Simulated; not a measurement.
# I(V) of Pd(111) + 2 layers Ag(111) / 4.0 Å vacuum / Pd(111)

Wanted: I(V), the biased transmission and the potential profile of Pd(111) + 2 layers Ag(111) / 4.0 Å vacuum / Pd(111).

Main program and level: unnamed code; plane-wave DFT, PBE, PAW files; density and current solved under bias between two reservoirs (Landauer), atoms on ideal sites; PAW set soft_1.

**1. The structure**

The cell holds 24 atoms: 22 Pd and 2 Ag. Cell: a = 2.751 Å, b = 2.751 Å, c = 67.944 Å, α = 90.0°, β = 90.0°, γ = 120.0°. It derives from Pd and Ag. Regions: left lead, 13 atoms (11 Pd and 2 Ag); right lead, 11 atoms (11 Pd). Vacuum lies along c.

**2. The bias sweep**

The density is solved on a 8×8 mesh with one point along the slab's normal, since vacuum closes the cell; the transmission takes a finer 18×18 mesh, because tunnelling weighs small parts of the zone. The current is taken at 300 K, and the energy step of 0.036 eV resolves that Fermi function; the density is filled with the wider smearing of 0.1 eV, which the coarser mesh needs. The outer part of each lead acts as a reservoir. Both signs of the bias are run because the two electrodes differ.

input.yaml

```yaml
crystal:
  lattice:
    - [2.7505039575, 0.0, 0.0]
    - [-1.3752519787, 2.3820063004, 0.0]
    - [0.0, 0.0, 67.9435551365]
  atoms:
    - { symbol: Pd, position: [0.0, 0.0, 0.103026696] }
    - { symbol: Pd, position: [0.3333333333, 0.6666666667, 0.1360802663] }
    - { symbol: Pd, position: [0.6666666667, 0.3333333333, 0.1691338366] }
    - { symbol: Pd, position: [0.0, 0.0, 0.2021874069] }
    - { symbol: Pd, position: [0.3333333333, 0.6666666667, 0.2352409773] }
    - { symbol: Pd, position: [0.6666666667, 0.3333333333, 0.2682945476] }
    - { symbol: Pd, position: [0.0, 0.0, 0.3013481179] }
    - { symbol: Pd, position: [0.3333333333, 0.6666666667, 0.3344016882] }
    - { symbol: Pd, position: [0.6666666667, 0.3333333333, 0.3674552585] }
    - { symbol: Pd, position: [0.0, 0.0, 0.4005088288] }
    - { symbol: Pd, position: [0.3333333333, 0.6666666667, 0.4335623991] }
    - { symbol: Ag, position: [0.6666666667, 0.3333333333, 0.4692478572] }
    - { symbol: Ag, position: [0.0, 0.0, 0.5075652031] }
    - { symbol: Pd, position: [0.6666666667, 0.3333333333, 0.5664376009] }
    - { symbol: Pd, position: [0.0, 0.0, 0.5994911712] }
    - { symbol: Pd, position: [0.3333333333, 0.6666666667, 0.6325447415] }
    - { symbol: Pd, position: [0.6666666667, 0.3333333333, 0.6655983118] }
    - { symbol: Pd, position: [0.0, 0.0, 0.6986518821] }
    - { symbol: Pd, position: [0.3333333333, 0.6666666667, 0.7317054524] }
    - { symbol: Pd, position: [0.6666666667, 0.3333333333, 0.7647590227] }
    - { symbol: Pd, position: [0.0, 0.0, 0.7978125931] }
    - { symbol: Pd, position: [0.3333333333, 0.6666666667, 0.8308661634] }
    - { symbol: Pd, position: [0.6666666667, 0.3333333333, 0.8639197337] }
    - { symbol: Pd, position: [0.0, 0.0, 0.896973304] }
kpoints:
  mp_grid: { grid: [8, 8, 1] }
hamiltonian:
  xc: pbe
  pseudopotentials: { kind: paw, paw: { folder: soft_1 } }
scf:
  occupations: { method: fermi_dirac, width: 0.1 }
  max_iter: 80
output:
  current_voltage:
    leads: [[4, 5], [17, 18]]
    bias: [0.5, -0.5, 1.0, -1.0]
    kmesh: [18, 18]
    de: 0.036
    electrode_ends: [12, 13]
  write_potential: true
  write_density: true
  volumetric_format: npy
  elf: true
```

On the command line:

```bash
> dft run input.yaml --threads 4 --pin off --max-ram 15360MiB --backend cpu --events-out ev --progress --plain --runs-dir out
```

Numbers of over 12 decimals in the logs are rounded to 6 here.

The program printed:

```text
Engine: dft, aarch64-unknown-linux-gnu
Pseudopotentials: kind: paw
Pseudopotential: Pd, paw, valence charge 18, recommended cutoff 420 eV (normal), soft_1/Pd.paw
Pseudopotential: Ag, paw, valence charge 19, recommended cutoff 420 eV (normal), soft_1/Ag.paw
Functional definition: PBE
  parameter kappa = 0.804
  parameter beta = 0.066725
  exchange = pbe_x(kappa = kappa, mu = beta*pi^2/3)
  correlation = pbe_c(beta = beta)
Crystal: 24 atoms, lattice volume = 445.147 Å³
Basis set: ecut = 420 eV, 8705 PW (Γ)
Bands: 261, of which v1, the nominal top of the filled ones, is band 217 counted from 1 (216 counted from 0)
Symmetry: 6 space group operations
Space group: P3m1 (ITA 156), of the structure as read, at distance tolerance 7.6e-5 Å
k-points: 10 of 64 (time reversal used)
Non-local potential: Pd, projectors of the file, l = 0: 2, l = 1: 2, l = 2: 2, l = 3: 1
Non-local potential: Ag, projectors of the file, l = 0: 3, l = 1: 2, l = 2: 2, l = 3: 1
PAW form: soft (Blöchl's): semilocal exchange-correlation on the pseudo side does not see the compensation charge
PAW one-centre angular grid: Pd, 590 points (default); XC on 64 Gauss nodes
PAW one-centre angular grid: Ag, 590 points (default); XC on 64 Gauss nodes
Initial wavefunctions: pseudopotential atomic-orbital guess
Functional: x = pbe(κ = 0.804, μ = 0.219515), c = pbe(β = 0.066725)
SCF iter   1: F=—  HF=-168605.716228 eV  |F-HF|=—  |Δ(HF+E_count)|=         —  Δρ=1.41e-1  dr2=2.80e2  ethr=3.10e-3  ⟨swp⟩=5.5  Hψ=9075  notcnv=0  defer=129
preconditioner: auto → LDOS  [metal: Δε(μ)=0.011 eV  Ē_g=8.011 eV  σ=0.100 eV  W_gap=0.03  n_scr=148 (ndim 8)  ℏωp=27.4 eV  f_vac=0.187  D(μ)=46.81/eV (n_scr^D=544)  β→1.0]
SCF iter   2: F=—  HF=-168611.203826 eV  |F-HF|=—  |Δ(HF+E_count)|=    5.49e0  Δρ=1.65e-1  dr2=1.37e2  ethr=3.10e-3  ⟨swp⟩=3.0  Hψ=6740  notcnv=0  defer=206
SCF iter   3: F=—  HF=-168583.577274 eV  |F-HF|=—  |Δ(HF+E_count)|=    2.76e1  Δρ=1.34e-2  dr2=2.68e0  ethr=3.10e-3  ⟨swp⟩=2.3  Hψ=5370  notcnv=0  defer=264
SCF iter   4: F=—  HF=-168583.537894 eV  |F-HF|=—  |Δ(HF+E_count)|=   3.94e-2  Δρ=4.42e-3  dr2=2.53e-1  ethr=6.18e-4  ⟨swp⟩=2.4  Hψ=4062  notcnv=0  defer=240
SCF iter   5: F=—  HF=-168583.534186 eV  |F-HF|=—  |Δ(HF+E_count)|=   3.71e-3  Δρ=2.26e-3  dr2=5.94e-2  ethr=5.82e-5  ⟨swp⟩=2.2  Hψ=3756  notcnv=0  defer=240
SCF iter   6: F=—  HF=-168583.533773 eV  |F-HF|=—  |Δ(HF+E_count)|=   4.13e-4  Δρ=8.22e-4  dr2=1.73e-2  ethr=1.37e-5  ⟨swp⟩=2.0  Hψ=3580  notcnv=0  defer=240
SCF iter   7: F=—  HF=-168583.533915 eV  |F-HF|=—  |Δ(HF+E_count)|=   1.42e-4  Δρ=4.14e-4  dr2=3.97e-3  ethr=3.98e-6  ⟨swp⟩=2.0  Hψ=3380  notcnv=0  defer=240
SCF iter   8: F=—  HF=-168583.533735 eV  |F-HF|=—  |Δ(HF+E_count)|=   1.80e-4  Δρ=1.68e-4  dr2=6.16e-4  ethr=9.14e-7  ⟨swp⟩=2.0  Hψ=3428  notcnv=0  defer=240
SCF iter   9: F=—  HF=-168583.533761 eV  |F-HF|=—  |Δ(HF+E_count)|=   2.57e-5  Δρ=7.63e-5  dr2=1.40e-4  ethr=1.42e-7  ⟨swp⟩=2.0  Hψ=3108  notcnv=0  defer=240
SCF iter  10: F=—  HF=-168583.533760 eV  |F-HF|=—  |Δ(HF+E_count)|=   5.26e-7  Δρ=3.17e-5  dr2=1.86e-5  ethr=3.21e-8  ⟨swp⟩=1.7  Hψ=2995  notcnv=0  defer=240
SCF iter  11: F=—  HF=-168583.534092 eV  |F-HF|=—  |Δ(HF+E_count)|=   3.32e-4  Δρ=1.20e-5  dr2=3.01e-6  ethr=4.28e-9  ⟨swp⟩=1.4  Hψ=2640  notcnv=0  defer=240
SCF iter  12: F=—  HF=-168583.534092 eV  |F-HF|=—  |Δ(HF+E_count)|=   2.13e-8  Δρ=5.92e-6  dr2=8.69e-7  ethr=6.94e-10  ⟨swp⟩=1.5  Hψ=2687  notcnv=0  defer=240
SCF iter  13: F=—  HF=-168583.534092 eV  |F-HF|=—  |Δ(HF+E_count)|=   8.50e-9  Δρ=2.55e-6  dr2=1.11e-7  ethr=2.00e-10  ⟨swp⟩=1.5  Hψ=2613  notcnv=0  defer=240
SCF iter  14: F=-168583.534092 eV  HF=-168583.534092 eV  |F-HF|=1.41e-8  |Δ(HF+E_count)|=   1.19e-9  Δρ=9.97e-7  dr2=1.41e-8  ethr=2.30e-11  ⟨swp⟩=12.2  Hψ=10586  notcnv=0
SCF 1 converged in 14 iterations: F = -168583.534092 eV  dr2 = 1.41e-8
  greatest PAW one-centre occupation: 1.001 electrons in one spin orbital (limit 2), on the Ag atom at site 11 (counted from 0), in its partial waves of l = 0
bias +0 V, iteration  1: dr2 1.92e-1 eV, mean Fermi level 14.6716 eV
bias +0 V, iteration  2: dr2 4.78e-3 eV, mean Fermi level 14.6676 eV
bias +0 V, iteration  3: dr2 2.64e-3 eV, mean Fermi level 14.6740 eV
bias +0 V, iteration  4: dr2 2.81e-4 eV, mean Fermi level 14.6717 eV
bias +0 V, iteration  5: dr2 3.87e-5 eV, mean Fermi level 14.6722 eV
bias +0 V, iteration  6: dr2 7.18e-6 eV, mean Fermi level 14.6724 eV
bias +0 V, iteration  7: dr2 1.02e-6 eV, mean Fermi level 14.6723 eV
bias +0 V, iteration  8: dr2 1.94e-7 eV, mean Fermi level 14.6722 eV
bias +0 V, iteration  9: dr2 2.51e-8 eV, mean Fermi level 14.6722 eV
bias +0.5 V, iteration  1: dr2 2.45e3 eV, mean Fermi level 14.7207 eV
bias +0.5 V, iteration  2: dr2 4.88e2 eV, mean Fermi level 14.6584 eV
bias +0.5 V, iteration  3: dr2 4.86e0 eV, mean Fermi level 14.6726 eV
bias +0.5 V, iteration  4: dr2 1.19e0 eV, mean Fermi level 14.6634 eV
bias +0.5 V, iteration  5: dr2 8.92e-3 eV, mean Fermi level 14.6620 eV
bias +0.5 V, iteration  6: dr2 1.11e-2 eV, mean Fermi level 14.6619 eV
bias +0.5 V, iteration  7: dr2 1.76e-2 eV, mean Fermi level 14.6625 eV
bias +0.5 V, iteration  8: dr2 7.56e-4 eV, mean Fermi level 14.6626 eV
bias +0.5 V, iteration  9: dr2 1.04e-4 eV, mean Fermi level 14.6626 eV
bias +0.5 V, iteration 10: dr2 1.34e-4 eV, mean Fermi level 14.6624 eV
bias +0.5 V, iteration 11: dr2 6.67e-6 eV, mean Fermi level 14.6625 eV
bias +0.5 V, iteration 12: dr2 4.00e-7 eV, mean Fermi level 14.6625 eV
bias +0.5 V, iteration 13: dr2 1.06e-7 eV, mean Fermi level 14.6625 eV
bias +0.5 V, iteration 14: dr2 3.69e-8 eV, mean Fermi level 14.6625 eV
bias -0.5 V, iteration  1: dr2 4.37e-1 eV, mean Fermi level 14.6834 eV
[...]
bias -1 V, iteration 16: dr2 1.81e-5 eV, mean Fermi level 14.6860 eV
bias -1 V, iteration 17: dr2 3.55e-5 eV, mean Fermi level 14.6860 eV
bias -1 V, iteration 18: dr2 6.90e-6 eV, mean Fermi level 14.6860 eV
bias -1 V, iteration 19: dr2 1.92e-6 eV, mean Fermi level 14.6860 eV
bias -1 V, iteration 20: dr2 9.71e-7 eV, mean Fermi level 14.6860 eV
bias -1 V, iteration 21: dr2 4.23e-7 eV, mean Fermi level 14.6860 eV
bias -1 V, iteration 22: dr2 1.84e-7 eV, mean Fermi level 14.6860 eV
bias -1 V, iteration 23: dr2 6.85e-8 eV, mean Fermi level 14.6860 eV
transmission: 137 of 1369 steps passed
transmission: 274 of 1369 steps passed
[...]
transmission: 1443 of 1443 steps passed
WARN: The output density's exchange-correlation potential varies sharply where the density is thin. Do not read a vacuum level from v_tot or v_xc, or from such a field of the output density. On a cell that repeats whose density bears no net charge and no dipole along the vacuum's axis use v_es (v_loc + v_h of the components); under efield.dipole_correction with no amplitude use v_es + v_field, which holds any externa [...]
SCF converged after 14 iterations
Free energy (F): -168583.534092 eV
Harris-Foulkes:  -168583.534092 eV  (|F-HF|=1.41e-8)
Internal energy: -168582.164263 eV  (E = F + TS)
E sigma→0 (E₀):  -168582.849178 eV
Entropy (-TS):   -1.369829 eV (-57.076 meV/atom)
Fermi energy:    14.667768 eV
--- Per-component energies (eV) ---
  E_band       = -5604.087768
  E_kinetic    = 10811.637059
  E_local      = -805949.087642  (includes V_loc(G=0)·N_el)
  E_nonlocal   = 8220.295528
  E_hartree    = 397979.718455
  E_xc         = -3366.502117
  E_vxc        = -4257.867671  (∫ρ·V_xc dr)
  E_paw        = -91751.213617  (= ΣΔE_a)
  E_vpaw       = -10388.493999  (= ΣTr[D̂ρ^β])
  E_aug_tail   = 0.006067  (compensation charges beyond the density's cutoff)
  E_ewald      = 315472.982003
  E_smearing   = -1.369829  (= −TS)
  E_closure    = 0.000000  (closes the sum)
  Σ components = -168583.534092   (vs F -168583.534092, Δ=0.00e0)
--- Band table (eV; the first three rows and the last of 10) ---
  k-point 0: bands = [... 213 lower, 13.6959, 13.7731, 13.8820, 13.8820, 13.9214, 13.9214, 14.1208, 14.1208, ... 40 higher]
  k-point 1: bands = [... 213 lower, 13.6108, 13.6869, 13.7111, 13.7357, 13.8586, 13.9099, 13.9434, 13.9889, ... 40 higher]
  k-point 2: bands = [... 213 lower, 13.8597, 13.8722, 13.9077, 13.9755, 13.9958, 14.1265, 14.1754, 14.2040, ... 40 higher]
  k-point 9: bands = [... 213 lower, 14.6080, 14.6174, 14.6202, 18.2361, 18.6074, 19.4854, 19.4878, 19.5269, ... 40 higher]
--- Current–voltage curve ---
  leads      : [4, 5] from 7.00 to 29.46 and [17, 18] from 38.49 to 60.94 Å, reservoirs outside 21.29 and 46.65
  electrodes : end at 34.49 and 38.49 Å
  density    : 294 bands, filled at a thermal energy of 1.000e-1 eV; current at 300 K
  bias (V)   current (A)   every other point   every other energy   edges, levels   drop (V)   electrons moved   misfit (meV)   iterations
        +0      0.0000e0            0.0000e0             0.0000e0        0.0000e0     +0.000            0.00e0           26.4   9
      +0.5     8.5117e-6           9.2220e-6            8.5176e-6       9.8513e-9     +0.466           6.85e-3           25.4   14
      -0.5    -9.9601e-6          -1.0013e-5           -9.9933e-6       1.9907e-7     -0.457          -5.97e-3           28.3   10
        +1     1.6470e-5           1.6790e-5            1.6492e-5       5.0000e-8     +0.930           1.39e-2           26.3   20
        -1    -2.0113e-5          -2.0068e-5           -2.0115e-5       6.1180e-9     -0.909          -1.03e-2           29.9   23
  At 0 V the conductance is 2.1944e-5 S, 3.3494e14 S/m².
```

Run time: 21 min. Hardware: 4 threads of Arm Neoverse V1, shared host; peak memory 3.5 GiB; 67 min of CPU time.

This step gave:

- free energy: -168583.5341 eV
- energy at zero smearing: -168582.8492 eV
- Fermi energy: 14.67 eV
- conductance at 0 V: 3.35e14 S/m²
- conductance at 0 V per cell: 0.2832 G₀
- current at 0.5 V: 8.51e-6 A
- voltage drop at 0.5 V: 0.4656 V
- current at -0.5 V: -9.96e-6 A
- voltage drop at -0.5 V: -0.4570 V
- current at 1 V: 1.65e-5 A
- voltage drop at 1 V: 0.9300 V
- current at -1 V: -2.01e-5 A
- voltage drop at -1 V: -0.9094 V
- cell area: 6.552 Å²
- I/V at the lowest positive bias, per cell: 0.2197 G₀

Cell area 6.552 Å². Table of current through one cell, I by bias:

| bias (V) | current through one cell, I (μA) |
| --- | --- |
| -1.000 | -20.1 |
| -0.500 | -9.96 |
| 0.000 | 0 |
| 0.500 | 8.51 |
| 1.000 | 16.5 |

Curves for up to five of the biases; the window between the two Fermi levels is ±V/2. Table of transmission per spin, zone mean by energy, zero at the mean Fermi level; read off at these points:

| energy (eV) | 0 V | 0.5 V | -0.5 V | 1 V | -1 V |
| --- | --- | --- | --- | --- | --- |
| -0.792 | - | - | - | 0.214 | 0.247 |
| -0.684 | - | - | - | 0.206 | 0.210 |
| -0.576 | - | - | - | 0.159 | 0.258 |
| -0.468 | - | 0.228 | 0.237 | 0.192 | 0.227 |
| -0.324 | - | 0.220 | 0.250 | 0.185 | 0.304 |
| -0.216 | 0.271 | 0.220 | 0.286 | 0.201 | 0.231 |
| -0.108 | 0.277 | 0.223 | 0.245 | 0.202 | 0.265 |
| -0.036 | 0.325 | 0.211 | 0.260 | 0.214 | 0.261 |
| 0.000 | 0.286 | 0.212 | 0.258 | 0.223 | 0.265 |
| 0.108 | 0.229 | 0.219 | 0.251 | 0.227 | 0.272 |
| 0.216 | 0.235 | 0.228 | 0.238 | 0.229 | 0.273 |
| 0.324 | - | 0.233 | 0.229 | 0.228 | 0.249 |
| 0.468 | - | 0.254 | 0.231 | 0.242 | 0.241 |
| 0.576 | - | - | - | 0.239 | 0.233 |
| 0.684 | - | - | - | 0.258 | 0.228 |
| 0.792 | - | - | - | 0.260 | 0.228 |

The open channels of the leads at 0 V, zone mean by energy, zero at the Fermi level:

| energy (eV) | channels left | channels right |
| --- | --- | --- |
| -0.288 | 1.98 | 1.98 |
| -0.252 | 2.13 | 2.13 |
| -0.216 | 2.02 | 2.02 |
| -0.180 | 1.94 | 1.94 |
| -0.144 | 1.83 | 1.83 |
| -0.108 | 1.81 | 1.78 |
| -0.072 | 1.59 | 1.59 |
| -0.036 | 1.43 | 1.43 |
| 0.000 | 1.30 | 1.30 |
| 0.036 | 1.02 | 1.02 |
| 0.072 | 1.04 | 1.04 |
| 0.108 | 0.910 | 0.910 |
| 0.144 | 0.910 | 0.910 |
| 0.180 | 0.818 | 0.781 |
| 0.216 | 0.651 | 0.651 |
| 0.252 | 0.605 | 0.531 |
| 0.288 | 0.485 | 0.485 |

The Hartree potential energy less that at 0 V, planar mean by z:

| z (Å) | 0.5 V (eV) | -0.5 V (eV) | 1 V (eV) | -1 V (eV) |
| --- | --- | --- | --- | --- |
| 0.0 | -0.0132 | 0.00735 | -0.0226 | 0.0153 |
| 2.5 | 0.100 | -0.106 | 0.203 | -0.211 |
| 5.0 | 0.210 | -0.214 | 0.422 | -0.428 |
| 7.5 | 0.239 | -0.239 | 0.478 | -0.484 |
| 10.0 | 0.238 | -0.237 | 0.476 | -0.479 |
| 12.5 | 0.232 | -0.231 | 0.465 | -0.466 |
| 15.0 | 0.226 | -0.225 | 0.451 | -0.452 |
| 17.5 | 0.222 | -0.222 | 0.444 | -0.447 |
| 20.0 | 0.224 | -0.220 | 0.447 | -0.446 |
| 22.5 | 0.228 | -0.223 | 0.456 | -0.454 |
| 25.0 | 0.235 | -0.230 | 0.468 | -0.462 |
| 27.5 | 0.226 | -0.223 | 0.449 | -0.450 |
| 30.0 | 0.201 | -0.197 | 0.398 | -0.406 |
| 32.5 | 0.158 | -0.143 | 0.318 | -0.222 |
| 35.0 | 0.135 | -0.116 | 0.269 | -0.160 |
| 37.5 | -0.206 | 0.192 | -0.415 | 0.357 |
| 40.0 | -0.237 | 0.230 | -0.475 | 0.442 |
| 42.5 | -0.246 | 0.237 | -0.491 | 0.465 |
| 45.0 | -0.251 | 0.248 | -0.501 | 0.486 |
| 47.5 | -0.253 | 0.248 | -0.505 | 0.494 |
| 50.0 | -0.252 | 0.249 | -0.505 | 0.492 |
| 52.5 | -0.250 | 0.247 | -0.501 | 0.488 |
| 55.0 | -0.252 | 0.251 | -0.504 | 0.496 |
| 57.5 | -0.256 | 0.257 | -0.513 | 0.509 |
| 60.0 | -0.259 | 0.259 | -0.519 | 0.512 |
| 62.5 | -0.247 | 0.247 | -0.493 | 0.491 |
| 65.0 | -0.146 | 0.142 | -0.288 | 0.282 |
| 67.5 | -0.0333 | 0.0276 | -0.0626 | 0.0555 |

ELF in the ca plane at fractional y = 1.000, with atoms of Pd and Ag within 0.2 Å of it. It is the smooth field of the valence electrons, not physical close to the nuclei.

Values, 5 rows by 16 columns, each cell a mean:
```
0.19 0.17 0.20 0.23 0.36 0.33 0.20 0.19 0.16 0.18 0.17 0.46 0.48 0.13 0.09 0.20
0.29 0.20 0.31 0.20 0.30 0.23 0.26 0.26 0.18 0.28 0.16 0.24 0.25 0.10 0.10 0.27
0.35 0.22 0.38 0.21 0.20 0.19 0.31 0.30 0.20 0.34 0.17 0.18 0.18 0.10 0.10 0.31
0.24 0.19 0.26 0.21 0.37 0.28 0.23 0.22 0.17 0.23 0.16 0.32 0.33 0.11 0.10 0.23
0.19 0.16 0.20 0.25 0.32 0.33 0.21 0.19 0.16 0.18 0.18 0.52 0.54 0.14 0.09 0.20
```
Columns run along c (16.0 Å, from fractional 0.33 to 0.57 of the cell), rows up along a (2.8 Å). Atoms in or near the plane, at fractional coordinates: Pd at (0.40, 0.00), Ag at (0.51, 0.00).

Electrostatic potential energy in the ca plane at fractional y = 1.000, with atoms of Pd and Ag within 0.2 Å of it. With pseudopotentials it is smooth inside the atoms' cores, unlike the true potential.

Ten even steps from '0' (-28 eV) to '9' (19 eV), each cell a mean:
```
99999999996000059999999999999863553589999999
88999888898311379888899987889974334799999988
56898756899766799865789875579997667999999976
34788634789988999743689864468999889999999864
45788645799888899754689864478998778999999974
77899877898533589877899987789986445899999987
89999988997100169988999998899963333699999998
99999999985000058999999999999853673589999999
```
Columns run along c (16.0 Å, from fractional 0.33 to 0.57 of the cell; values clipped at the 3rd and 97th percentile), rows up along a (2.8 Å). Atoms in or near the plane, at fractional coordinates: Pd at (0.40, 0.00), Ag at (0.51, 0.00).

Valence density in the ca plane at fractional y = 1.000, with atoms of Pd and Ag within 0.2 Å of it. It is the smooth field of the valence electrons, not physical close to the nuclei.

Values in e/Å³, 5 rows by 16 columns, each cell a mean:
```
 0  0  0  0  8  3  0  0  0  0  0  6  6  0  0  0
 1  0  1  0  1  0  1  1  0  1  0  1  1  0  0  1
 1  0  1  0  0  0  1  1  0  1  0  0  0  0  0  1
 1  0  1  0  3  1  0  0  0  1  0  2  2  0  0  0
 0  0  0  1 11  4  0  0  0  0  0  8  9  0  0  0
```
Columns run along c (16.0 Å, from fractional 0.33 to 0.57 of the cell), rows up along a (2.8 Å). Atoms in or near the plane, at fractional coordinates: Pd at (0.40, 0.00), Ag at (0.51, 0.00).

The biased cycles converged, and the potential of a lead differs from one period to the next by at most 30 meV, within some hundredths of an eV as wanted.

By hand: at 1 V the transmission averages 0.213 per spin between −V/2 and V/2, so I ≈ G0 T V = 7.748×10⁻⁵ S × 0.213 × 1 V = 1.7e-5 A, against 1.6e-5 A from the program's sum.

**3. Differences of the sweep**

This step: plane-wave DFT, PBE, PAW files; density and current solved under bias between two reservoirs (Landauer), differences of the sweep; PAW set soft_1.

dI/dV by differences against bias:

| bias (V) | dI/dV by differences (G0 a cell) |
| --- | --- |
| -0.750 | 0.262 |
| -0.250 | 0.257 |
| 0.250 | 0.220 |
| 0.750 | 0.205 |

Rectification, by row:

| \|V\| (V) | I(+V) / \|I(-V)\| |
| --- | --- |
| 0.5 | 0.8546 |
| 1 | 0.8189 |

**4. What came out**

| Item | Value |
| --- | --- |
| conductance at 0 V | 3.3e14 S/m² |
| current density at -1 V | -3.07e14 A/m² |
| current density at -0.5 V | -1.52e14 A/m² |
| current density at 0.5 V | 1.30e14 A/m² |
| current density at 1 V | 2.51e14 A/m² |
| voltage drop at 1 V | 0.930 V |

The junction passes 2.5e14 A/m² at 1 V and has a conductance of 3.3e14 S/m² at 0 V. With 0.28 G0 per surface cell the junction lies between tunnelling and contact. 93.0 % of the bias falls between the cuts in the two leads at 1 V, the rest at the reservoirs. From 0.5 to 1 V in size, I/V changes by a factor of 0.97 on the positive branch (near linear) and 1.0 on the negative one (near linear). The conductance at 0 V is 1.3 times I/V at 0.5 V: the 0 V transmission averaged over ±0.25 eV is 0.26; the step from there to 0.22 is the change of the transmission under bias. At ±1 V the current is 1.2 times larger when the upper lead has the higher Fermi level, and the half mesh gives the same sense (1.2). On every other k-point the current differs by up to 8.3 % (at 0.5 V), a sign, though no proof, that the mesh serves. Ag(111) is compressed by 4.8 % in plane to fit Pd(111), at its own atomic volume.

[Logs are printed without paths, hosts, clocks, repeated set-up lines and the standing remarks that a program may print on its own settings, such as how far it seeks lower states.]

[Hosts, paths, dates, database ids (printed as entryN), source tags and the programs' standing remarks are cut or masked in the printed files.]
